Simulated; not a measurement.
AlZn in the L10 ordering, space group P4/mmm: resistivity against temperature.

Level of theory: DFT PBEsol, scalar-relativistic, plane waves, PAW. Settings: cutoff 420 eV, 8×8×6 k-mesh, Methfessel-Paxton occupations, smearing width 0.2 eV, 12×12×8 scattering mesh, 2×2×2 q-mesh. The resistivity is not converged: the component that moves most changes by 46 % between the two finest meshes at 300 K. The structure is a hand-built model.

The structure was built from a prototype and need not be the compound's stable phase.

Phonon-limited, linearised Boltzmann equation on a 12x12x8 mesh. Table of resistivity by temperature; values in μΩ cm:

| temperature (K) | along x | along z |
| --- | --- | --- |
| 20 | 0.0125 | 0.0137 |
| 50 | 0.269 | 0.257 |
| 77 | 0.659 | 0.630 |
| 100 | 1.03 | 0.99 |
| 150 | 1.86 | 1.79 |
| 200 | 2.67 | 2.58 |
| 300 | 4.23 | 4.09 |
| 400 | 5.75 | 5.55 |
| 600 | 8.74 | 8.44 |
| 800 | 11.7 | 11.3 |

**Question.** What does this show?

The resistivity is 4.23 μΩ cm at 300 K (along x), going as T^1.1 above 200 K; 4.09 μΩ cm at 300 K (along z), going as T^1.1 above 200 K. Above the Debye range the phonon population grows as T, and so does the scattering: the resistivity is close to linear in T.

Measured cost: 44 s on 4 threads of Intel Xeon Platinum 8488C (Sapphire Rapids), shared host (DFPT phonons and electron-phonon coupling, PBEsol, AlZn, 2 atoms, k-mesh 8×8×6, cutoff 420 eV, q-mesh 2×2×2, dense mesh 12×12×8).

[Hosts, paths, dates, database ids (printed as entryN), source tags and the programs' standing remarks are cut or masked in the printed files.]
